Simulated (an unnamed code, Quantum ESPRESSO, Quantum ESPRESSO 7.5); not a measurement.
# Screening and band shifts of Ta2NF2 MXene, 1 layer

How does Ta2NF2 MXene, 1 layer respond to a gate-like field without added charge?

Program: Quantum ESPRESSO 7.5. Level of theory: plane-wave DFT, PBE, GBRV ultrasoft pseudopotentials (geometry and cross-check by the unnamed code with PAW datasets; geometry under PBE). Results are calculated unless marked as measured.

## Step 1: The structure

The cell holds 5 atoms: 2 F, 2 Ta and 1 N. Its edges and angles: a = 3.155 Å, b = 3.155 Å, c = 21.580 Å, α = 90.0°, β = 90.0°, γ = 120.0°. It derives from Ta2NF2. Vacuum lies along c.

This run has no spin polarisation although its electron count is odd. A spin-polarised state was not tried and may lie lower.

## Step 2: Relaxation with the unnamed code

A relaxation in the unnamed code fixes the structure of this slab for the runs on it.

input.yaml reads:

```yaml
crystal:
  lattice:
    - [3.15458, 0.0, 0.0]
    - [-1.57729, 2.7319464183, 0.0]
    - [0.0, 0.0, 21.5802396927]
  atoms:
    - { symbol: F, position: [0.3333333333, 0.6666666667, 0.3938788503] }
    - { symbol: Ta, position: [0.6666666667, 0.3333333333, 0.442321622] }
    - { symbol: "N", position: [0.0, 0.0, 0.5] }
    - { symbol: Ta, position: [0.3333333333, 0.6666666667, 0.557678378] }
    - { symbol: F, position: [0.6666666667, 0.3333333333, 0.6061211497] }
kpoints:
  mp_grid: { grid: [12, 12, 1] }
hamiltonian:
  xc: pbe
scf:
  occupations: { method: fermi_dirac, width: 0.05 }
  convergence: { dr2_threshold: 1.0e-08 }
efield:
  axis: 3
  dipole_correction: true
  ramp_position: 0.97
  ramp_width: 0.04
relax:
  f_tol: 0.01
  cell: { fix: [c, alpha, beta] }
output:
  write_potential: true
  write_density: true
  volumetric_format: npy
```

Command:

```bash
$ dft run input.yaml --threads 4 --pin off --max-ram 8192MiB --backend cpu --events-out ev --progress --plain --runs-dir out
```

Numbers of over 12 decimals in the logs are rounded to 6 here.

Log:

```text
Warning: relax.cell: scf.convergence.dr2_threshold = 1e-8 eV is looser than the 5e-10 eV advised for a relaxation that steers and ends on the stress (1e-10 eV for each atom of the cell: 5). What an SCF threshold leaves in a stress goes as its square root, and in the free energy as the threshold itself, and one threshold admits the most on a small cell: [figures from the program's tests cut] Set scf.convergence.dr2_threshold to 5e-10 eV or tighter. The threshold is an SCF's pass mark: one that does not reach it within its budget of iterations ends unconverged, or closes short of it on a stop that the run arms, and scf.convergence.dr2_threshold's page says what that costs each kind of run
Engine: dft, aarch64-unknown-linux-gnu
Pseudopotentials: kind: paw
Pseudopotential: F, paw, valence charge 7, recommended cutoff 420 eV (normal), F.paw
Pseudopotential: Ta, paw, valence charge 13, recommended cutoff 420 eV (normal), Ta.paw
Pseudopotential: N, paw, valence charge 5, recommended cutoff 420 eV (normal), N.paw
Functional definition: PBE
  parameter kappa = 0.804
  parameter beta = 0.066725
  exchange = pbe_x(kappa = kappa, mu = beta*pi^2/3)
  correlation = pbe_c(beta = beta)
Crystal: 5 atoms, lattice volume = 185.982 Å³
Basis set: ecut = 420 eV, 3613 PW (Γ), exchange–correlation on 48×48×300 points (8 copies of the dense FFT grid, shifted against one another)
Bands: 28, of which v1, the nominal top of the filled ones, is band 23 counted from 1 (22 counted from 0)
Symmetry: 6 space group operations
k-points: 19 of 144 (time reversal used)
Non-local potential: F, projectors of the file, l = 0: 2, l = 1: 2, l = 2: 1
Non-local potential: Ta, projectors of the file, l = 0: 3, l = 1: 2, l = 2: 2, l = 3: 1
Non-local potential: N, projectors of the file, l = 0: 2, l = 1: 2, l = 2: 1
PAW form: soft (Blöchl's): semilocal exchange-correlation on the pseudo side does not see the compensation charge
PAW one-centre angular grid: F, 110 points (default); XC on 64 Gauss nodes
PAW one-centre angular grid: Ta, 590 points (default); XC on 64 Gauss nodes
PAW one-centre angular grid: N, 110 points (default); XC on 64 Gauss nodes
Initial density: superposition of atomic densities (neutral atoms: chi_scale 0, normalization atom), corrected by the library's trained network
Initial wavefunctions: pseudopotential atomic-orbital guess
Functional: x = pbe(κ = 0.804, μ = 0.219515), c = pbe(β = 0.066725)
SCF iter   1: F=—  HF=-21865.030417 eV  |F-HF|=—  |Δ(HF+E_count)|=         —  Δρ=4.19e-3  dr2=8.74e-2  ethr=1.77e-3  p=-0.000 e·Å  D=-3.47e-4 V/Å  ΔV_dip=0.01 eV  dr2_dipole=5.86e-6  V_vac-E_F(+/−)=2.78/2.77 eV  ⟨swp⟩=8.1  Hψ=2839  notcnv=0
efield: sawtooth ramp at fractional position 0.9700 (set: `efield.ramp_position`, or a place that a band, a saddle search or an elastic batch's reference lends), width 0.0400; the density the first Hamiltonian is built on has a dipole p = -0.000 e·Å; the dipole correction subtracts the counter field D = -3.47e-4 V/Å, which shifts the + side's vacuum level by +0.01 eV against the − side's; the planar-averaged density in the ramp window peaks in size at 4.7e-5 e/Å³
preconditioner: auto → LDOS  [metal: Δε(μ)=0.078 eV  Ē_g=9.713 eV  σ=0.050 eV  W_gap=0.37  n_scr=14 (ndim 8)  ℏωp=13.6 eV  f_vac=0.669  D(μ)=4.63/eV (n_scr^D=14)  β→1.0]
SCF iter   2: F=—  HF=-21865.021543 eV  |F-HF|=—  |Δ(HF+E_count)|=   8.87e-3  Δρ=1.53e-3  dr2=1.01e-2  ethr=1.94e-4  p=-0.000 e·Å  D=-6.01e-5 V/Å  ΔV_dip=0.00 eV  dr2_dipole=8.95e-7  V_vac-E_F(+/−)=2.72/2.71 eV  ⟨swp⟩=2.8  Hψ=939  notcnv=0
SCF iter   3: F=—  HF=-21865.022232 eV  |F-HF|=—  |Δ(HF+E_count)|=   6.89e-4  Δρ=9.28e-4  dr2=4.01e-3  ethr=2.24e-5  p=-0.000 e·Å  D=-3.72e-5 V/Å  ΔV_dip=0.00 eV  dr2_dipole=8.99e-8  V_vac-E_F(+/−)=2.60/2.60 eV  ⟨swp⟩=2.9  Hψ=1088  notcnv=0
SCF iter   4: F=—  HF=-21865.021746 eV  |F-HF|=—  |Δ(HF+E_count)|=   4.86e-4  Δρ=2.48e-4  dr2=2.40e-4  ethr=8.92e-6  p=0.000 e·Å  D=3.54e-6 V/Å  ΔV_dip=-0.00 eV  dr2_dipole=2.66e-8  V_vac-E_F(+/−)=2.52/2.52 eV  ⟨swp⟩=2.8  Hψ=946  notcnv=0
SCF iter   5: F=—  HF=-21865.021729 eV  |F-HF|=—  |Δ(HF+E_count)|=   1.68e-5  Δρ=9.34e-5  dr2=1.94e-5  ethr=5.34e-7  p=0.000 e·Å  D=3.27e-6 V/Å  ΔV_dip=-0.00 eV  dr2_dipole=1.87e-8  V_vac-E_F(+/−)=2.48/2.48 eV  ⟨swp⟩=2.3  Hψ=906  notcnv=0
SCF iter   6: F=—  HF=-21865.021750 eV  |F-HF|=—  |Δ(HF+E_count)|=   2.10e-5  Δρ=3.56e-5  dr2=3.57e-6  ethr=4.32e-8  p=0.000 e·Å  D=6.97e-6 V/Å  ΔV_dip=-0.00 eV  dr2_dipole=8.23e-9  V_vac-E_F(+/−)=2.48/2.48 eV  ⟨swp⟩=2.8  Hψ=986  notcnv=0
SCF iter   7: F=—  HF=-21865.021638 eV  |F-HF|=—  |Δ(HF+E_count)|=   1.13e-4  Δρ=1.04e-5  dr2=1.76e-7  ethr=7.93e-9  p=0.000 e·Å  D=2.73e-6 V/Å  ΔV_dip=-0.00 eV  dr2_dipole=2.73e-9  V_vac-E_F(+/−)=2.47/2.47 eV  ⟨swp⟩=2.7  Hψ=1038  notcnv=0
SCF iter   8: F=—  HF=-21865.021638 eV  |F-HF|=—  |Δ(HF+E_count)|=   1.09e-7  Δρ=3.36e-6  dr2=1.93e-8  ethr=3.91e-10  p=0.000 e·Å  D=4.09e-6 V/Å  ΔV_dip=-0.00 eV  dr2_dipole=6.67e-10  V_vac-E_F(+/−)=2.47/2.47 eV  ⟨swp⟩=2.6  Hψ=913  notcnv=0
SCF iter   9: F=-21865.021638 eV  HF=-21865.021638 eV  |F-HF|=7.71e-10  |Δ(HF+E_count)|=   9.50e-9  Δρ=7.79e-7  dr2=1.68e-9  ethr=2.22e-11  p=0.000 e·Å  D=3.45e-6 V/Å  ΔV_dip=-0.00 eV  dr2_dipole=3.15e-11  V_vac-E_F(+/−)=2.47/2.47 eV  ⟨swp⟩=10.8  Hψ=4025  notcnv=0
SCF 1 converged in 9 iterations: F = -21865.021638 eV  dr2 = 1.68e-9
  greatest PAW one-centre occupation: 0.999 electrons in one spin orbital (limit 2), on the Ta atom at site 3 (counted from 0), in its partial waves of l = 0
relax step   1: F+E_penalty+E_count = -21865.02163778 eV  Δ(F+E_penalty+E_count) = +0.000e0 eV  max|allowed force component| = 5.671e0 eV/Å  Δτ_max = 0.0000 Å  P = +4.237 GPa  Ω = 185.982 Å³  fix = [c, alpha, beta]  reactions: c +2.416 GPa  (9 SCF iters, accepted)
Crystal: 5 atoms, lattice volume = 190.250 Å³
Basis set: ecut = 420 eV, 3757 PW (Γ), exchange–correlation on 48×48×300 points (8 copies of the dense FFT grid, shifted against one another)
Initial density: handed on by an earlier stage of this run
Initial wavefunctions: those handed on with the density
iter 1 solved again at ethr=9.80e-4 eV; its pass at ethr=3.10e-3 eV (dr2=4.41e-1 eV) is discarded
SCF iter   1: F=—  HF=-21867.084175 eV  |F-HF|=—  |Δ(HF+E_count)|=         —  Δρ=1.59e-2  dr2=4.49e-1  ethr=9.80e-4  p=0.000 e·Å  D=3.19e-6 V/Å  ΔV_dip=-0.00 eV  dr2_dipole=5.94e-13  V_vac-E_F(+/−)=2.75/2.75 eV  ⟨swp⟩=1.2  Hψ=3678  notcnv=0
[...]
relax step   4: F+E_penalty+E_count = -21867.20285068 eV  Δ(F+E_penalty+E_count) = -2.133e-1 eV  max|allowed force component| = 3.678e-1 eV/Å  Δτ_max = 0.0436 Å  P = +0.494 GPa  Ω = 199.223 Å³  energy of the carried Pulay correction = -1.494e-2 eV  fix = [c, alpha, beta]  reactions: c -0.338 GPa  (8 SCF iters, accepted)
[...]
relax step   5: F+E_penalty+E_count = -21867.21329051 eV  Δ(F+E_penalty+E_count) = -1.044e-2 eV  max|allowed force component| = 6.097e-3 eV/Å  Δτ_max = 0.0144 Å  P = +0.016 GPa  Ω = 202.238 Å³  energy of the carried Pulay correction = -1.820e-2 eV  fix = [c, alpha, beta]  reactions: c -0.184 GPa  (7 SCF iters, accepted)
[...]
relax step   6: F+E_penalty+E_count = -21867.21300570 eV  Δ(F+E_penalty+E_count) = +2.848e-4 eV  max|allowed force component| = 6.612e-3 eV/Å  Δτ_max = 0.0023 Å  P = -0.071 GPa  Ω = 202.665 Å³  energy of the carried Pulay correction = -1.866e-2 eV  fix = [c, alpha, beta]  reactions: c -0.197 GPa  (5 SCF iters, accepted)
[...]
relax step   7: F+E_penalty+E_count = -21867.24920014 eV  Δ(F+E_penalty+E_count) = -3.619e-2 eV  max|allowed force component| = 6.090e-3 eV/Å  Δτ_max = 0.0000 Å  P = +0.230 GPa  Ω = 202.665 Å³  fix = [c, alpha, beta]  reactions: c -0.028 GPa  stress off target by 3.59e-1 GPa on what of the cell is left free  SCF on the basis re-selected at this cell (its energy is not comparable with the rows above)  (5 SCF iters)
[...]
relax step   8: F+E_penalty+E_count = -21867.24937680 eV  Δ(F+E_penalty+E_count) = -1.767e-4 eV  max|allowed force component| = 6.857e-3 eV/Å  Δτ_max = 0.0090 Å  P = +0.022 GPa  Ω = 204.014 Å³  energy of the carried Pulay correction = -1.523e-3 eV  fix = [c, alpha, beta]  reactions: c +0.001 GPa  (6 SCF iters, accepted)
iter 1 solved again at ethr=1.42e-7 eV; its pass at ethr=3.10e-3 eV (dr2=6.37e-5 eV) is discarded
SCF iter   1: F=—  HF=-21867.250111 eV  |F-HF|=—  |Δ(HF+E_count)|=         —  Δρ=1.01e-4  dr2=8.21e-7  ethr=1.42e-7  p=0.000 e·Å  D=8.56e-7 V/Å  ΔV_dip=-0.00 eV  dr2_dipole=7.17e-13  V_vac-E_F(+/−)=3.65/3.65 eV  ⟨swp⟩=4.6  Hψ=4663  notcnv=0
efield: sawtooth ramp at fractional position 0.9700 (set: `efield.ramp_position`, or a place that a band, a saddle search or an elastic batch's reference lends), width 0.0400; the density the first Hamiltonian is built on has a dipole p = 0.000 e·Å; the dipole correction subtracts the counter field D = 8.56e-7 V/Å, which shifts the + side's vacuum level by -0.00 eV against the − side's; the planar-averaged density in the ramp window peaks in size at 2.3e-6 e/Å³
preconditioner: auto → LDOS  [insulator: Δε(μ)=0.143 eV  Ē_g=9.152 eV  σ=0.050 eV  W_gap=0.54  n_scr=14 (ndim 8)  ℏωp=13.0 eV  f_vac=0.683  D(μ)=1.92/eV (n_scr^D=8)  ε∞_Penn≈3.0  β→1.0]
SCF iter   2: F=—  HF=-21867.250978 eV  |F-HF|=—  |Δ(HF+E_count)|=   8.68e-4  Δρ=2.22e-5  dr2=5.31e-7  ethr=1.82e-9  p=0.000 e·Å  D=1.42e-6 V/Å  ΔV_dip=-0.00 eV  dr2_dipole=2.57e-11  V_vac-E_F(+/−)=3.65/3.65 eV  ⟨swp⟩=3.1  Hψ=1159  notcnv=0
SCF iter   3: F=—  HF=-21867.250969 eV  |F-HF|=—  |Δ(HF+E_count)|=   8.91e-6  Δρ=7.94e-6  dr2=5.70e-8  ethr=1.18e-9  p=0.000 e·Å  D=7.84e-7 V/Å  ΔV_dip=-0.00 eV  dr2_dipole=4.83e-13  V_vac-E_F(+/−)=3.65/3.65 eV  ⟨swp⟩=2.2  Hψ=814  notcnv=0
SCF iter   4: F=-21867.250978 eV  HF=-21867.250977 eV  |F-HF|=1.00e-6  |Δ(HF+E_count)|=   7.82e-6  Δρ=1.45e-6  dr2=1.75e-9  ethr=2.22e-11  p=0.000 e·Å  D=7.91e-7 V/Å  ΔV_dip=-0.00 eV  dr2_dipole=1.28e-14  V_vac-E_F(+/−)=3.65/3.65 eV  ⟨swp⟩=11.6  Hψ=4534  notcnv=0
SCF 9 converged in 4 iterations: F = -21867.250978 eV  dr2 = 1.75e-9
relax step   9: F+E_penalty+E_count = -21867.25097827 eV  Δ(F+E_penalty+E_count) = -1.601e-3 eV  max|allowed force component| = 6.893e-3 eV/Å  Δτ_max = 0.0000 Å  P = +0.025 GPa  Ω = 204.014 Å³  fix = [c, alpha, beta]  reactions: c -0.001 GPa  stress off target by 3.76e-2 GPa on what of the cell is left free  SCF on the basis re-selected at this cell (its energy is not comparable with the rows above)  (4 SCF iters)
basis re-selected at this cell: Δ(F+E_penalty+E_count) = -1.601e-3 eV, ΔP = +0.003 GPa vs the last step (what re-selecting the basis moved, of the pressure what is left beyond the Pulay correction that the steps carried, after the strain that the cell walked since its last selection, with what the two solves' SCF thresholds leave and, on support functions, any second-order correction that the steps lacked; it is no m [...]
WARN: The output density's exchange-correlation potential varies sharply where the density is thin. Do not read a vacuum level from v_tot or v_xc, or from such a field of the output density. On a cell that repeats whose density bears no net charge and no dipole along the vacuum's axis use v_es (v_loc + v_h of the components); under efield.dipole_correction with no amplitude use v_es + v_field, which holds any externa [...]
SCF converged after 4 iterations
Free energy (F): -21867.250978 eV
Harris-Foulkes:  -21867.250977 eV  (|F-HF|=1.00e-6)
Internal energy: -21867.235114 eV  (E = F + TS)
E sigma→0 (E₀):  -21867.243046 eV
Entropy (-TS):   -0.015864 eV (-3.173 meV/atom)
Fermi energy:    2.122924 eV
Dipole field:    D = 0.000001 V/Å  (p = 0.000001 e·Å, saw-weighted, corrected)
Work function:   Φ+ = 3.6531 eV   Φ− = 3.6531 eV
Levels:          The Fermi level and band energies are counted from a zero that moves with the ramp; work functions are not
--- Per-component energies (eV) ---
  E_band       = -899.124161
  E_kinetic    = 1281.815833
  E_local      = -41598.368567  (includes V_loc(G=0)·N_el)
  E_nonlocal   = 222.728147
  E_hartree    = 20131.383101
  E_xc         = -657.322939
  E_vxc        = -690.049841  (∫ρ·V_xc dr)
  E_paw        = -17322.207072  (= ΣΔE_a)
  E_vpaw       = -378.020359  (= ΣTr[D̂ρ^β])
  E_aug_tail   = 0.004590  (compensation charges beyond the density's cutoff)
  E_efield     = 0.000000  (sawtooth field / dipole correction)
  E_vefield    = -0.000009  (∫n·V_field dr)
  E_ewald      = 16074.731794
  E_smearing   = -0.015864  (= −TS)
  E_closure    = -0.000000  (closes the sum)
  Σ components = -21867.250978   (vs F -21867.250978, Δ=0.00e0)
--- Forces (eV/Å), atoms counted from 1 ---
  atom   1  F     -0.00000000     0.00000000    -0.00286336
  atom   2  Ta     0.00000000    -0.00000000     0.00689307
  atom   3  N     -0.00000000     0.00000000    -0.00000009
  atom   4  Ta    -0.00000000     0.00000000    -0.00689306
  atom   5  F      0.00000000    -0.00000000     0.00286332
  max |Σ_I F_I| component: 1.19e-7 eV/Å
--- Stress (GPa, compression-positive) ---
        0.037628       0.000000       0.000000
        0.000000       0.037628      -0.000000
        0.000000      -0.000000      -0.001153
  P = ⅓ Tr σ = 0.0247 GPa (0.247 kbar)
--- Band table (eV; the first three rows and the last of 19) ---
  k-point 0: bands = [... 19 lower, -4.2095, -0.2770, -0.2770, 1.4531, 2.0280, 3.3517, 3.7863, 3.7863, ... 1 higher]
  k-point 1: bands = [... 19 lower, -4.1811, -0.4372, -0.1413, 1.6367, 2.3493, 3.1339, 3.3393, 3.7700, ... 1 higher]
  k-point 2: bands = [... 19 lower, -4.1623, -0.7577, 0.2397, 1.8054, 2.8231, 3.0245, 3.2862, 3.8080, ... 1 higher]
  k-point 18: bands = [... 19 lower, -4.3270, 0.5173, 0.5173, 0.6012, 4.1793, 4.1793, 4.5138, 5.3040, ... 1 higher]
--- Relaxed structure (7 steps of the walk, 6 accepted, 2 SCFs on fresh bases) ---
  F+E_penalty+E_count = -21867.25097827 eV   max|allowed force component| = 6.893e-3 eV/Å   (the final SCF, on the basis selected at the relaxed cell)
  cell:  # Å, volume = 204.0140 Å³
    - [3.303973, 0, 0]
    - [-1.651987, 2.861325, 0]
    - [0, 0, 21.5802396927]
  atoms:
    - { symbol: F, position: [0.333333, 0.666667, 0.392431] }
    - { symbol: Ta, position: [0.666667, 0.333333, 0.454121] }
    - { symbol: N, position: [0, 0, 0.500000] }
    - { symbol: Ta, position: [0.333333, 0.666667, 0.545879] }
    - { symbol: F, position: [0.666667, 0.333333, 0.607569] }
```

Elapsed: 21 s, on 4 threads of Arm Neoverse V2, shared host; peak memory 0.51 GiB; 79 s of CPU time.

Relaxation path:

| step | energy less that of the first step (eV) | largest force component (eV/Å) | pressure (GPa) | volume (Å³) |
| --- | --- | --- | --- | --- |
| 1 | 0.0000 | 5.6711 | 4.24 | 185.98 |
| 2 | -1.9679 | 1.7117 | 2.75 | 190.25 |
| 3 | -1.5655 | 5.0415 | 4.44 | 207.49 |
| 4 | -2.1812 | 0.3678 | 0.49 | 199.22 |
| 5 | -2.1917 | 0.0061 | 0.02 | 202.24 |
| 6 | -2.1914 | 0.0066 | -0.07 | 202.66 |
| 7* | -2.2276 | 0.0061 | 0.23 | 202.66 |
| 8 | -2.2277 | 0.0069 | 0.02 | 204.01 |
| 9* | -2.2293 | 0.0069 | 0.02 | 204.01 |

Relaxation steps marked * repeat the geometry before them on a plane-wave basis chosen anew for their cell, so energy and pressure can jump there. Relaxation step 3 was tried and not accepted.

Forces are held to the 6 operations that the run works with; a distortion that breaks them can't arise in this run.

| cell as run | before | after | change |
| --- | --- | --- | --- |
| a (Å) | 3.155 | 3.304 | +4.7 % |
| b (Å) | 3.155 | 3.304 | +4.7 % |

The atoms that moved most (Å, along periodic axes as changes of fractional coordinates times the final cell, across vacuum about the mean position):

| atom | dx | dy | dz | length |
| --- | --- | --- | --- | --- |
| Ta4 | 0.000 | 0.000 | -0.255 | 0.255 |
| Ta2 | 0.000 | 0.000 | 0.255 | 0.255 |
| F5 | 0.000 | 0.000 | 0.031 | 0.031 |
| F1 | 0.000 | 0.000 | -0.031 | 0.031 |

The relaxed structure:

```xyz
5
Lattice="3.3040 0.0000 0.0000 -1.6520 2.8613 0.0000 0.0000 0.0000 21.5802" Properties=species:S:1:pos:R:3
F     0.0000    1.9075    8.4688
Ta    1.6520    0.9538    9.8000
N     0.0000    0.0000   10.7901
Ta    0.0000    1.9075   11.7802
F     1.6520    0.9538   13.1115
```

Numbers from this step:

* free energy: -21867.2510 eV
* energy at zero smearing: -21867.2430 eV
* smearing term TS: 0.01586 eV
* Fermi energy: 2.123 eV
* symmetry operations: 6
* work function of the upper face: 3.653 eV
* work function of the lower face: 3.653 eV
* dipole along the normal: 1.06e-6 e·Å

[end of part 1 of 6]

[Logs are printed without paths, hosts, clocks, repeated set-up lines and the standing remarks that a program may print on its own settings, such as how far it seeks lower states.]

[Hosts, paths, dates, database ids (printed as entryN), source tags and the programs' standing remarks are cut or masked in the printed files.]

[Maps of the electrostatic potential energy from the unnamed code leave out the sawtooth potential of an applied field or a dipole correction, so their vacuum need not be flat; planar profiles and work functions include it.]
